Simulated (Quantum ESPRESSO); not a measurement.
# Na2S: valence-band photoemission, part 6 of 10

What would valence photoemission of Na2S look like, and what sets its shape?

Quantum ESPRESSO 7.5; DFT, PBE, plane waves, ultrasoft GBRV pseudopotentials, scalar-relativistic.

So far. Step 5 (The base run: bands): The path shows a direct gap of 2.48 eV (valence top at Γ, conduction bottom at Γ). Step 6 (Other settings: self-consistent run: diagonalization = …): Against step 2 (now other solver), the free energy stays within 0.05 meV an atom and the gap on the k-mesh stays at 2.48 eV. The two runs end at the same energy.

The database entry behind the starting cell differs from later determinations by our own check (about 0.15 % long), so it need not match the best structure at ambient conditions.

**7. Other settings: levels for the DOS: diagonalization = "rmm-davidson"**

Level of this step: DFT, PBE, plane waves, ultrasoft GBRV pseudopotentials, scalar-relativistic; changed: diagonalization = "rmm-davidson" (Quantum ESPRESSO).

The levels for the density of states are solved on the fixed potential, without another SCF cycle.

File nscf.in:

```
&control
  calculation = 'nscf'
  prefix = 'pes'
  outdir = './tmp'
  pseudo_dir = './pp'
  verbosity = 'high'
/
&system
  ibrav = 0
  nat = 3
  ntyp = 2
  ecutwfc = 40.0
  ecutrho = 200.0
  occupations = 'smearing'
  nbnd = 22
  smearing = 'fd'
  degauss = 0.00147
/
&electrons
  conv_thr = 1.8e-08
  mixing_beta = 0.5
  electron_maxstep = 120
  diagonalization = 'rmm-davidson'
  diago_full_acc = .true.
/
ATOMIC_SPECIES
S 32.0600 s_pbe_v1.4.uspp.F.UPF
Na 22.9898 na_pbe_v1.5.uspp.F.UPF
CELL_PARAMETERS angstrom
 0.000000000 3.273500000 3.273500000
 3.273500000 0.000000000 3.273500000
 3.273500000 3.273500000 0.000000000
ATOMIC_POSITIONS crystal
S 0.000000000 0.000000000 0.000000000
Na 0.750000000 0.750000000 0.750000000
Na 0.250000000 0.250000000 0.250000000
K_POINTS automatic
10 10 10 0 0 0
```

Started as:

```bash
$ OMP_NUM_THREADS=1 mpirun -n 4 pw.x -nk 4 -in nscf.in > nscf.out
```

Log:

```text
[banner, memory and clock lines left out]
Program PWSCF v.7.5 starts

          URL

     Atomic positions and unit cell read from directory:
     ./tmp/pes.save/

     Message from routine setup:
     using ibrav=0 with symmetry is DISCOURAGED, use correct ibrav instead

     G-vector sticks info

     bravais-lattice index     =            0
     lattice parameter (alat)  =       8.7484  a.u.
     unit-cell volume          =     473.4386 (a.u.)^3
     number of atoms/cell      =            3
     number of atomic types    =            2
     number of electrons       =        24.00
     number of Kohn-Sham states=           22
     kinetic-energy cutoff     =      40.0000  Ry
     charge density cutoff     =     200.0000  Ry
     Exchange-correlation=  SLA  PW   PBX  PBC
                           (   1   4   3   4   0   0   0)

     celldm(1)=   8.748351  celldm(2)=   0.000000  celldm(3)=   0.000000
     celldm(4)=   0.000000  celldm(5)=   0.000000  celldm(6)=   0.000000

     crystal axes: (cart. coord. in units of alat)
               a(1) = (   0.000000   0.707107   0.707107 )
               a(2) = (   0.707107   0.000000   0.707107 )
               a(3) = (   0.707107   0.707107   0.000000 )

     reciprocal axes: (cart. coord. in units 2 pi/alat)
               b(1) = ( -0.707107  0.707107  0.707107 )
               b(2) = (  0.707107 -0.707107  0.707107 )
               b(3) = (  0.707107  0.707107 -0.707107 )

     PseudoPot. # 1 for S  read from file:
     ./pp/s_pbe_v1.4.uspp.F.UPF
     Pseudo is Ultrasoft + core correction, Zval =  6.0
     Generated by new atomic code, or converted to UPF format
     Using radial grid of  907 points,  6 beta functions with:
                l(1) =   0
                l(2) =   0
                l(3) =   1
                l(4) =   1
                l(5) =   2
                l(6) =   2
     Q(r) pseudized with  8 coefficients,  rinner =    1.300   1.300   1.300
                                                       1.300   1.300

     PseudoPot. # 2 for Na read from file:
     ./pp/na_pbe_v1.5.uspp.F.UPF
     Pseudo is Ultrasoft, Zval =  9.0
     Generated by new atomic code, or converted to UPF format
     Using radial grid of  819 points,  5 beta functions with:
                l(1) =   0
                l(2) =   0
                l(3) =   1
                l(4) =   1
                l(5) =   2
     Q(r) pseudized with  8 coefficients,  rinner =    1.250   1.250   1.250
                                                       1.250   1.250

     atomic species   valence    mass     pseudopotential
     S                 6.00    32.06000     S ( 1.00)
     Na                9.00    22.98980     Na( 1.00)

     48 Sym. Ops., with inversion, found

                                    s                        frac. trans.

      isym =  1     identity

 cryst.   s( 1) = (     1          0          0      )
                  (     0          1          0      )
                  (     0          0          1      )

 cart.    s( 1) = (  1.0000000 -0.0000000  0.0000000 )
                  ( -0.0000000  1.0000000  0.0000000 )
                  ( -0.0000000  0.0000000  1.0000000 )

      isym =  2     180 deg rotation - cart. axis [0,0,1]

 cryst.   s( 2) = (     0          1         -1      )
                  (     1          0         -1      )
                  (     0          0         -1      )

 cart.    s( 2) = ( -1.0000000  0.0000000  0.0000000 )
                  (  0.0000000 -1.0000000  0.0000000 )
                  (  0.0000000 -0.0000000  1.0000000 )

      isym =  3     180 deg rotation - cart. axis [0,1,0]

 cryst.   s( 3) = (     0         -1          1      )
                  (     0         -1          0      )
                  (     1         -1          0      )

 cart.    s( 3) = ( -1.0000000 -0.0000000 -0.0000000 )
                  (  0.0000000  1.0000000 -0.0000000 )
                  (  0.0000000  0.0000000 -1.0000000 )

      isym =  4     180 deg rotation - cart. axis [1,0,0]

 cryst.   s( 4) = (    -1          0          0      )
                  (    -1          0          1      )
                  (    -1          1          0      )

 cart.    s( 4) = (  1.0000000  0.0000000 -0.0000000 )
                  ( -0.0000000 -1.0000000 -0.0000000 )
                  ( -0.0000000 -0.0000000 -1.0000000 )

      isym =  5     180 deg rotation - cart. axis [1,1,0]

 cryst.   s( 5) = (    -1          0          1      )
[...]
cart.    s( 5) = ( -0.0000000  1.0000000 -0.0000000 )
[...]
isym =  6     180 deg rotation - cart. axis [1,-1,0]

 cryst.   s( 6) = (     0         -1          0      )
[...]
cart.    s( 6) = (  0.0000000 -1.0000000 -0.0000000 )
[...]
isym =  7      90 deg rotation - cart. axis [0,0,-1]

 cryst.   s( 7) = (     0          1          0      )
[...]
cart.    s( 7) = (  0.0000000  1.0000000  0.0000000 )
[...]
isym =  8      90 deg rotation - cart. axis [0,0,1]

 cryst.   s( 8) = (     1          0         -1      )
[...]
cart.    s( 8) = ( -0.0000000 -1.0000000  0.0000000 )
[...]
isym =  9     180 deg rotation - cart. axis [1,0,1]

 cryst.   s( 9) = (    -1          1          0      )
[...]
cart.    s( 9) = (  0.0000000  0.0000000  1.0000000 )
[...]
isym = 10     180 deg rotation - cart. axis [-1,0,1]

 cryst.   s(10) = (     0          0         -1      )
[...]
cart.    s(10) = ( -0.0000000  0.0000000 -1.0000000 )
[...]
isym = 11      90 deg rotation - cart. axis [0,1,0]

 cryst.   s(11) = (     0          0          1      )
[...]
cart.    s(11) = ( -0.0000000 -0.0000000  1.0000000 )
[...]
isym = 12      90 deg rotation - cart. axis [0,-1,0]

 cryst.   s(12) = (     1         -1          0      )
[...]
cart.    s(12) = (  0.0000000 -0.0000000 -1.0000000 )
[...]
isym = 13     180 deg rotation - cart. axis [0,1,1]

 cryst.   s(13) = (     1          0          0      )
[...]
cart.    s(13) = ( -1.0000000  0.0000000 -0.0000000 )
[...]
isym = 14     180 deg rotation - cart. axis [0,1,-1]

 cryst.   s(14) = (    -1          0          0      )
[...]
cart.    s(14) = ( -1.0000000 -0.0000000  0.0000000 )
[...]
isym = 15      90 deg rotation - cart. axis [-1,0,0]

 cryst.   s(15) = (     0         -1          1      )
[...]
1.0000   1.0000   1.0000   1.0000   0.0000   0.0000   0.0000   0.0000
     0.0000   0.0000   0.0000   0.0000   0.0000   0.0000

          k = 0.0707 0.0707-0.0707 (  2028 PWs)   bands (ev):

   -48.4456 -48.4346 -20.3944 -20.3940 -20.3940 -20.3442 -20.3436 -20.3436
    -8.2477   1.6124   1.8530   1.8530   4.6661   9.4384   9.6580   9.6580
    10.9104  10.9104  12.7702  13.6496  13.6496  15.6128

     occupation numbers
     1.0000   1.0000   1.0000   1.0000   1.0000   1.0000   1.0000   1.0000
     1.0000   1.0000   1.0000   1.0000   0.0000   0.0000   0.0000   0.0000
     0.0000   0.0000   0.0000   0.0000   0.0000   0.0000

          k = 0.1414 0.1414-0.1414 (  2012 PWs)   bands (ev):

   -48.4447 -48.4354 -20.3919 -20.3905 -20.3905 -20.3497 -20.3476 -20.3476
    -8.1891   1.1140   1.8188   1.8188   5.3430   9.0941   9.6425   9.6425
    10.7840  10.7840  12.3023  14.8071  14.8071  16.5368

     occupation numbers
     1.0000   1.0000   1.0000   1.0000   1.0000   1.0000   1.0000   1.0000
     1.0000   1.0000   1.0000   1.0000   0.0000   0.0000   0.0000   0.0000
     0.0000   0.0000   0.0000   0.0000   0.0000   0.0000

          k = 0.2121 0.2121-0.2121 (  2012 PWs)   bands (ev):

   -48.4434 -48.4366 -20.3878 -20.3849 -20.3849 -20.3575 -20.3537 -20.3537
    -8.1148   0.6511   1.7780   1.7780   6.0152   8.7190   9.3494   9.3494
    11.3243  11.3243  12.1661  15.8098  15.8098  16.4724

     occupation numbers
     1.0000   1.0000   1.0000   1.0000   1.0000   1.0000   1.0000   1.0000
     1.0000   1.0000   1.0000   1.0000   0.0000   0.0000   0.0000   0.0000
     0.0000   0.0000   0.0000   0.0000   0.0000   0.0000

          k = 0.2828 0.2828-0.2828 (  2033 PWs)   bands (ev):

[...]
12.2536  12.2536  12.5302  14.8666  14.8666  15.0453

     occupation numbers
[...]
0.0000   0.0000   0.0000   0.0000   0.0000   0.0000

          k =-0.3536-0.3536 0.3536 (  2036 PWs)   bands (ev):

[...]
13.0375  13.2193  13.2193  13.7351  13.7351  14.1789

     occupation numbers
[...]
0.0000   0.0000   0.0000   0.0000   0.0000   0.0000

          k = 0.1414-0.0000 0.0000 (  2025 PWs)   bands (ev):

[...]
10.3486  11.3271  13.3079  13.3079  13.5881  15.7140

     occupation numbers
[...]
0.0000   0.0000   0.0000   0.0000   0.0000   0.0000

          k = 0.2121 0.0707-0.0707 (  2015 PWs)   bands (ev):

[...]
10.1761  11.3409  12.9104  14.0036  14.6511  16.4383

     occupation numbers
[...]
0.0000   0.0000   0.0000   0.0000   0.0000   0.0000

          k = 0.2828 0.1414-0.1414 (  2013 PWs)   bands (ev):

[...]
occupation numbers
[...]
k = 0.3536 0.2121-0.2121 (  2018 PWs)   bands (ev):

[...]
occupation numbers
[...]
k =-0.2828-0.4243 0.4243 (  2019 PWs)   bands (ev):

[...]
occupation numbers
[...]
k =-0.2121-0.3536 0.3536 (  2018 PWs)   bands (ev):

[...]
occupation numbers
[...]
k =-0.1414-0.2828 0.2828 (  2026 PWs)   bands (ev):

[...]
occupation numbers
[...]
k =-0.0707-0.2121 0.2121 (  2018 PWs)   bands (ev):

[...]
occupation numbers
[...]
k = 0.0000-0.1414 0.1414 (  2019 PWs)   bands (ev):

[...]
occupation numbers
[...]
k = 0.2828-0.0000 0.0000 (  2009 PWs)   bands (ev):

[...]
occupation numbers
[...]
k = 0.3536 0.0707-0.0707 (  2018 PWs)   bands (ev):

[...]
k = 0.4243 0.1414-0.1414 (  2020 PWs)   bands (ev):

[...]
k =-0.2121-0.4950 0.4950 (  2029 PWs)   bands (ev):

[...]
k =-0.1414-0.4243 0.4243 (  2013 PWs)   bands (ev):

[...]
k =-0.0707-0.3536 0.3536 (  2018 PWs)   bands (ev):

[...]
k = 0.0000-0.2828 0.2828 (  2013 PWs)   bands (ev):

[...]
k = 0.4243 0.0000-0.0000 (  2028 PWs)   bands (ev):

[...]
k = 0.4950 0.0707-0.0707 (  2028 PWs)   bands (ev):

[...]
k =-0.1414-0.5657 0.5657 (  2022 PWs)   bands (ev):

[...]
k =-0.0707-0.4950 0.4950 (  2026 PWs)   bands (ev):

[...]
k =-0.0000-0.4243 0.4243 (  2023 PWs)   bands (ev):

[...]
k = 0.5657-0.0000 0.0000 (  2024 PWs)   bands (ev):

[...]
k =-0.0707-0.6364 0.6364 (  2034 PWs)   bands (ev):

[...]
k = 0.0000-0.5657 0.5657 (  2043 PWs)   bands (ev):

[...]
k =-0.7071 0.0000 0.0000 (  2044 PWs)   bands (ev):

[...]
k = 0.2828 0.1414 0.0000 (  2012 PWs)   bands (ev):

[...]
k = 0.3536 0.2121-0.0707 (  2019 PWs)   bands (ev):

[...]
k =-0.2828-0.4243 0.5657 (  2028 PWs)   bands (ev):

[...]
k =-0.2121-0.3536 0.4950 (  2018 PWs)   bands (ev):

[...]
k = 0.4243 0.1414-0.0000 (  2024 PWs)   bands (ev):

[...]
k =-0.2121-0.4950 0.6364 (  2025 PWs)   bands (ev):

[...]
k =-0.1414-0.4243 0.5657 (  2022 PWs)   bands (ev):

[...]
k =-0.0707-0.3536 0.4950 (  2022 PWs)   bands (ev):

[...]
k = 0.0000-0.2828 0.4243 (  2013 PWs)   bands (ev):

[...]
occupation numbers
[...]
k =-0.1414-0.5657 0.7071 (  2029 PWs)   bands (ev):

[...]
occupation numbers
[...]
k =-0.0707-0.4950 0.6364 (  2023 PWs)   bands (ev):

[...]
occupation numbers
[...]
k = 0.0000-0.4243 0.5657 (  2024 PWs)   bands (ev):

[...]
occupation numbers
[...]
k =-0.7071 0.1414 0.0000 (  2028 PWs)   bands (ev):

[...]
11.7565  13.4963  13.7013  14.0013  14.8691  16.1191

     occupation numbers
[...]
0.0000   0.0000   0.0000   0.0000   0.0000   0.0000

          k =-0.1414-0.4243 0.7071 (  2036 PWs)   bands (ev):

[...]
11.7027  12.3210  14.4718  14.4764  15.6422  16.0531

     occupation numbers
[...]
0.0000   0.0000   0.0000   0.0000   0.0000   0.0000

          k =-0.0707-0.3536 0.6364 (  2028 PWs)   bands (ev):

   -48.4400 -48.4400 -20.4138 -20.4089 -20.3708 -20.3708 -20.3341 -20.3334
    -7.9602   0.7420   0.9228   1.3830   6.7683   8.4871   9.1156   9.6603
    11.8325  12.4298  13.8748  14.6932  16.0443  16.4776

     occupation numbers
     1.0000   1.0000   1.0000   1.0000   1.0000   1.0000   1.0000   1.0000
     1.0000   1.0000   1.0000   1.0000   0.0000   0.0000   0.0000   0.0000
     0.0000   0.0000   0.0000   0.0000   0.0000   0.0000

          k =-0.7071 0.2828 0.0000 (  2024 PWs)   bands (ev):

   -48.4406 -48.4394 -20.4168 -20.4102 -20.3817 -20.3598 -20.3330 -20.3309
    -7.9528   0.7047   1.0104   1.2988   6.5440   8.6968   9.3541   9.4402
    12.1480  12.7594  13.7745  14.0038  16.2628  16.8496

     occupation numbers
     1.0000   1.0000   1.0000   1.0000   1.0000   1.0000   1.0000   1.0000
     1.0000   1.0000   1.0000   1.0000   0.0000   0.0000   0.0000   0.0000
     0.0000   0.0000   0.0000   0.0000   0.0000   0.0000

     the Fermi energy is     2.9515 ev
     (compare with:     3.1909 eV, computed in scf)

     XML data file, pseudopotentials, collected wavefunctions

                                        0.00s GPU  (     452 calls)
```

The job ended after 7.5 s (4 MPI ranks of Arm Neoverse V2, shared host).

Numbers from this step:

* Fermi energy: 2.952 eV

(Continued in part 7 of 10.)

[Logs are printed without paths, hosts, clocks, repeated set-up lines and the standing remarks that a program may print on its own settings, such as how far it seeks lower states.]

[Hosts, paths, dates, database ids (printed as entryN), source tags and the programs' standing remarks are cut or masked in the printed files.]

[Maps of the electrostatic potential energy from the unnamed code leave out the sawtooth potential of an applied field or a dipole correction, so their vacuum need not be flat; work functions include it.]

[Peak lists hold at most the 14 tallest peaks of each spectrum; further lines can be left out.]
